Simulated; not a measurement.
# H_i (antibonding, by N) in GaN (F-43m), charge +1, part 2 of 2

Aim: the structure, spin and electronic states of H_i (antibonding, by N) in GaN (F-43m) with charge +1. The model is a cell of 54 host atoms with 1 H put in.

Plane-wave PAW DFT, PBE; relaxation and single points of a defect supercell at fixed charge in a uniform background.

So far: Set-up; Relaxing the atoms, PBE.

## 3. Levels and charges at this geometry

Level of this step: plane-wave PAW DFT, PBE; single point of a charged defect supercell on the structure relaxed with PBE; PAW set soft_1.

The relaxed structure is kept and the sampling changed to a 2×2×2 shifted mesh. This run also reports how far each state near the gap is spread.

The sampling is now a 2×2×2 shifted mesh.

qp1.point/input.yaml

```yaml
crystal:
  checkpoint: "../qp1.relax_smeared.run"
  host: checkpoint
total_charge: 1
basis:
  ecutwfc: 420
  xc_grid: 2
hamiltonian:
  xc: pbe
  pseudopotentials: { kind: paw, paw: { folder: soft_1 } }
kpoints:
  mp_grid: { grid: [2, 2, 2], shift: [0.5, 0.5, 0.5] }
scf:
  occupations: { method: fermi_dirac, width: 0.01 }
  max_iter: 60
output:
  forces: true
  eigenvalues: true
  charged_corrections:
    epsilon: 6.0
    static_epsilon: 10.56
    defect_position: [0.460735, 0.284462, 0.460735]
  eigenstates: { localisation: true }
  populations: true
  band_densities: [{ bands: [v1, v1] }, { bands: [c1, c1] }]
  write_density: true
  write_potential: true
  volumetric_format: npy
checkpoint:
  read: "../qp1.relax_smeared.run"
  write: "../qp1.point.run"
  compress: false
  write_wavefunctions: false
  write_every: 100000
```

Started as:

```sh
> dft run input.yaml --threads 4 --pin off --max-ram 7536MiB --backend cpu --events-out ev --progress --plain --runs-dir out
```

Numbers of over 12 decimals in the logs are rounded to 6 here.

What it wrote:

```text
[...]
Warning: the atoms were moved onto the symmetric positions of the space group found under crystal.symmetry.tolerance 1.0e-5 (fractional; [...]
Warning: crystal.symmetry: narrowed to the stabiliser of the k-point mesh — unitary ops 6 → 2; [...]
Warning: checkpoint.read: the run can stay near the saved state's solution: 1 site(s) moved relative to the saved geometry (max |Δs| = 1.077e-6 fractional); [...]
crystal.checkpoint: the structure is that of <dir>, a `relax` run, at its step 9: its result, under pbe at a charge of 1 e; 55 atoms read, 0 with a starting moment; crystal.structure_sha256 for this input is
[...]
Crystal: 55 atoms, lattice volume = 635.339 Å³
Basis set: ecut = 420 eV, 12387 PW (Γ), exchange–correlation on 144×144×144 points (8 copies of the dense FFT grid, shifted against one another)
Bands: 298, of which v1, the nominal top of the filled ones, is band 243 counted from 1 (242 counted from 0)
Symmetry: 2 space group operations
k-points: 3 of 8 (time reversal used)
[...]
iter 1 solved again at ethr=1.43e-4 eV; its pass at ethr=3.10e-3 eV (dr2=6.97e-1 eV) is discarded
[...]
SCF iter   8: F=-112558.771922 eV  HF=-112558.771922 eV  |F-HF|=5.16e-8  |Δ(HF+E_count)|=   9.38e-8  Δρ=2.36e-6  dr2=1.96e-8  ethr=2.06e-11  ⟨swp⟩=7.7  Hψ=5295  notcnv=0
SCF 1 converged in 8 iterations: F = -112558.771922 eV  dr2 = 1.96e-8
[...]
SCF converged after 8 iterations
Free energy (F): -112558.771922 eV
[...]
Internal energy: -112558.771922 eV  (E = F + TS)
E sigma→0 (E₀):  -112558.771922 eV
Fermi energy:    10.299741 eV
[...]
--- Forces (eV/Å), atoms counted from 1 ---
  atom   1  Ga    -0.00077811     0.00055664    -0.00077811
  atom   2  N      0.00301119    -0.01479133     0.00301119
  [... 19 atoms left out ...]
  atom  22  N      0.01009635     0.12194212     0.01009635
  [... 1 atom left out ...]
  atom  24  N     -0.11835037    -0.00656436     0.00731730
  [... 2 atoms left out ...]
  atom  27  Ga     0.01882283    -0.04225071     0.01882283
  atom  28  N      0.53581011    -0.54415897     0.53581011
  atom  29  Ga     0.04236472    -0.01818449     0.01765935
  [... 9 atoms left out ...]
  atom  39  Ga     0.02412896     0.00388509    -0.00517969
  atom  40  N      0.00731730    -0.00656436    -0.11835037
  atom  41  Ga    -0.00538134    -0.02488373    -0.00538134
  [... 3 atoms left out ...]
  atom  45  Ga     0.01765935    -0.01818449     0.04236472
  [... 9 atoms left out ...]
  atom  55  H     -0.26968324     0.26954353    -0.26968324
  max |Σ_I F_I| component: 6.25e-6 eV/Å
--- Charged-cell corrections in eV (Makov–Payne, q = +1.000 e, ε = 6.000 of the electrons, 10.560 with the ions) ---
[...]
E_corr1          = +0.403158  (monopole, q²α_M/2εL)
  F Makov-Payne    = n/a  (the rows are of the electrons' constant alone; dft place-levels tells what screens the charge)
[...]
--- Band table (eV) ---
[...]
[... further k-points left out ...]
--- Löwdin populations: 55 sites ---
  site symbol       q [e]
     0     Ga     12.2096
     1      N      5.7399
  [... 19 atoms left out ...]
    21      N      5.7480
  [... 1 atom left out ...]
    23      N      5.7480
  [... 2 atoms left out ...]
    26     Ga     12.2032
    27      N      5.7468
    28     Ga     12.2036
  [... 9 atoms left out ...]
    38     Ga     12.2208
    39      N      5.7480
    40     Ga     12.2208
  [... 3 atoms left out ...]
    44     Ga     12.2036
  [... 9 atoms left out ...]
    54      H      0.6919
  spilling = 0.001437 (of n_electrons = 486.000000)
--- Band densities, each state counted as filled ---
  window                                       electrons  max residual (eV)  cut levels
  bands: [v1, v1]                               2.000000             3.5e-9           0
  bands: [c1, c1]                               2.000000             1.2e-4           0
```

It took 48 s on 4 threads of Arm Neoverse V2, shared host; peak memory 2.9 GiB.

The column dr2 measures how far the density is from self-consistency, as an energy; F and HF (Harris–Foulkes) agree once it is small.

Under PBE at a 2×2×2 shifted mesh the largest force component on this structure is 0.54 eV/Å, so it isn't at rest in these settings.

From eigenstates.tsv, first k-point; energies on the run's zero. The participation number counts the atoms that a state is spread over, of 55; bands count from 0.

| spin | band | energy (eV) | occupation | participation | largest share on | share |
| --- | --- | --- | --- | --- | --- | --- |
| both | 237 | 8.499 | 2.00 | 35.0 | N14 | 0.05 |
| both | 238 | 8.520 | 2.00 | 32.3 | N36 | 0.05 |
| both | 239 | 8.716 | 2.00 | 34.6 | N54 | 0.05 |
| both | 240 | 8.722 | 2.00 | 35.9 | N2 | 0.04 |
| both | 241 | 9.133 | 2.00 | 31.4 | N48 | 0.05 |
| both | 242 | 9.158 | 2.00 | 33.5 | N42 | 0.04 |
| both | 243 | 11.441 | 0.00 | 52.3 | Ga33 | 0.03 |
| both | 244 | 12.773 | 0.00 | 11.0 | Ga33 | 0.26 |
| both | 245 | 13.166 | 0.00 | 50.0 | Ga33 | 0.04 |
| both | 246 | 13.356 | 0.00 | 46.7 | Ga33 | 0.05 |
| both | 247 | 13.415 | 0.00 | 50.1 | Ga33 | 0.03 |

Under PBE at the first k-point of a 2×2×2 shifted mesh, the highest filled state is spread over 33 of 55 atoms, and the lowest empty one, 2.28 eV above it, is spread over 52 of 55 atoms.

Löwdin populations of the atoms near the centre, and their excess over far atoms of the same element, which can also hold differences between inequivalent host sites (the log counts sites from 0):

| atom | distance from the centre (Å) | electrons | excess |
| --- | --- | --- | --- |
| H55 | 0.33 | 0.692 | - |
| N28 | 0.70 | 5.747 | 0.006 |
| Ga45 | 2.02 | 12.204 | -0.005 |
| Ga27 | 2.02 | 12.203 | -0.005 |
| Ga29 | 2.02 | 12.204 | -0.005 |
| N40 | 2.45 | 5.748 | 0.007 |
| N22 | 2.46 | 5.748 | 0.007 |
| N24 | 2.46 | 5.748 | 0.007 |

Smooth density of the highest filled band in the ac plane at fractional y = 0.284, through the centre, with atoms of Ga and H within 0.45 Å of it.

Values in units of 1e-3 Å⁻³, 13 rows by 16 columns, each cell a mean:
```
0.4 0.6 0.1 0.1 0.0 0.2 0.7 0.2 0.1 0.1 0.2 0.8 0.6 0.1 0.1 0.0
0.6 1.3 0.8 0.2 0.0 0.3 0.9 0.9 0.3 0.0 0.3 1.2 1.7 0.7 0.1 0.1
0.3 1.5 2.4 1.0 0.2 0.2 0.7 2.0 1.6 0.4 0.3 0.7 2.4 2.5 0.7 0.3
1.9 0.3 1.0 1.1 0.4 1.6 0.6 0.7 1.5 0.6 1.8 1.2 0.5 1.6 1.0 1.0
1.6 1.0 0.1 0.2 0.1 0.5 0.8 0.2 0.2 0.2 0.5 1.8 0.7 0.2 0.2 0.1
0.6 1.0 0.5 0.1 0.1 0.6 1.2 0.5 0.0 0.0 0.2 0.8 0.9 0.2 0.0 0.1
0.5 1.8 1.8 0.6 0.2 0.5 1.8 2.0 0.6 0.1 0.2 0.9 2.2 1.4 0.2 0.1
0.7 0.3 1.2 1.0 0.6 0.8 0.2 1.1 2.2 0.6 0.7 0.5 0.6 1.3 0.6 0.7
2.3 0.7 0.2 0.4 0.2 1.5 1.1 0.4 0.7 0.4 0.6 1.8 0.3 0.3 0.3 0.2
0.4 0.7 0.3 0.0 0.0 0.2 0.6 0.4 0.1 0.0 0.1 0.4 0.4 0.1 0.0 0.1
0.8 2.4 2.0 0.5 0.1 0.3 1.1 1.4 0.6 0.1 0.2 1.0 2.0 1.1 0.2 0.1
0.3 1.2 2.8 1.7 0.5 0.4 0.3 1.6 1.8 0.6 0.7 0.3 1.5 2.1 0.7 0.4
2.6 0.4 0.7 1.0 0.4 2.2 1.0 0.3 0.9 0.5 1.7 2.1 0.3 0.7 0.5 0.6
```
Columns run along a (9.6 Å), rows up along c (9.6 Å). Atoms in or near the plane, at fractional coordinates: Ga at (0.00, 0.00), Ga at (0.00, 0.33), Ga at (0.00, 0.67), Ga at (0.33, 0.00), Ga at (0.33, 0.33), Ga at (0.33, 0.68), Ga at (0.67, 0.00), Ga at (0.68, 0.33), Ga at (0.67, 0.67), H at (0.47, 0.47).

Smooth density of the lowest empty band in the ac plane at fractional y = 0.284, through the centre, with atoms of Ga and H within 0.45 Å of it.

Ten even steps from '0' (0.04 × 1e-2 Å⁻³) to '9' (1.35 × 1e-2 Å⁻³), each cell a mean:
```
212322223223321112112211122
211222222212222111111111112
100012222100011111000001111
000001222100000111000000111
100000123200000112100000012
110000012210000012110000012
111000011011000011111000011
012100122012100011001100111
112211112212211111111211112
111111111101111111111111111
100001111000001111000011221
100000111003310111000001122
100000122104961012100000122
210000023211451012210000123
121000122221010012111000122
012211121012100012001211122
213322232113211112211322223
211222232212211111111222222
100012222100011111000012221
100001222100000111000001222
100000123200000012100000122
210000023310000012210000123
121000012121000011111000111
012210122013211111001110122
```
Columns run along a (9.6 Å), rows up along c (9.6 Å). Atoms in or near the plane, at fractional coordinates: Ga at (0.00, 0.00), Ga at (0.00, 0.33), Ga at (0.00, 0.67), Ga at (0.33, 0.00), Ga at (0.33, 0.33), Ga at (0.33, 0.68), Ga at (0.67, 0.00), Ga at (0.68, 0.33), Ga at (0.67, 0.67), H at (0.47, 0.47).

Electrostatic potential energy in the ac plane at fractional y = 0.284, through the centre, with atoms of Ga and H within 0.45 Å of it. With pseudopotentials it is smooth inside the atoms' cores, unlike the true potential.

Ten even steps from '0' (-1 eV) to '9' (30 eV), each cell a mean:
```
462033320462033320462033320
100133332100133432100133432
332333333332334443332334443
444443333344444333444444333
234443200134443311234443311
113443113202443201113443201
731343128940343206731343216
982134314981134305982134205
462034321230134321462033321
100133433100234432100133432
322334444322234443332334443
444444333331123333444444333
234443322331002322234443311
113443100012002200112343201
731343116611222203741233216
982133217970233313994033205
462033312671134320475023321
100133331010134432111023332
322333333222334443322233333
444444333333444333444333333
234443311234443311234443311
113443101113443201013443201
831343116831343206731343216
982134205981134305982134305
```
Columns run along a (9.6 Å; values clipped at the 3rd and 97th percentile), rows up along c (9.6 Å). Atoms in or near the plane, at fractional coordinates: Ga at (0.00, 0.00), Ga at (0.00, 0.33), Ga at (0.00, 0.67), Ga at (0.33, 0.00), Ga at (0.33, 0.33), Ga at (0.33, 0.68), Ga at (0.67, 0.00), Ga at (0.68, 0.33), Ga at (0.67, 0.67), H at (0.47, 0.47).

## 4. What came out

```json
{
 "charge": "+1",
 "total moment": "none, the run has no spin polarisation",
 "energy gained in the first finished relaxation of this state as set up": "2.03 eV, from the start as set up",
 "largest displacement from the places given at the start": "0.34 Å",
 "neighbours of H55": "N 1.03, Ga 2.11, Ga 2.11, Ga 2.11, N 2.26, N 2.26, N 2.26 Å",
 "highest filled state at the first k-point": "spread over 33 of 55 atoms",
 "lowest empty state at the first k-point": "2.28 eV above it, spread over 52 of 55 atoms"
}
```

At charge +1 the cell relaxes by 2.03 eV from its start (a figure that depends in part on that start) in its first finished relaxation; after the last one (PBE) atoms stand up to 0.34 Å from the places given at the start; at the first k-point the highest filled state is spread over 33 of 55 atoms and the lowest empty one lies 2.28 eV above it. The energy fell by 2.026 eV from the randomly displaced start; against the sites as typed, N28 ends farthest off, by 0.34 Å, once the mean shift is taken out. Keep in mind: PBE makes the gap too small and tends to spread out bound carriers; force components of up to 0.54 eV/Å remain in a run at the final settings.

[Logs are printed without paths, hosts, clocks, repeated set-up lines and the standing remarks that a program may print on its own settings, such as how far it seeks lower states.]

[Hosts, paths, dates, database ids (printed as entryN), source tags and the programs' standing remarks are cut or masked in the printed files.]

[A defect's name tells the site on which it was built; relaxed atoms can leave that site.]

[For some hosts the program warned that the k-mesh of the response run may be too coarse for force constants and the static dielectric constant; such warnings are not shown here.]
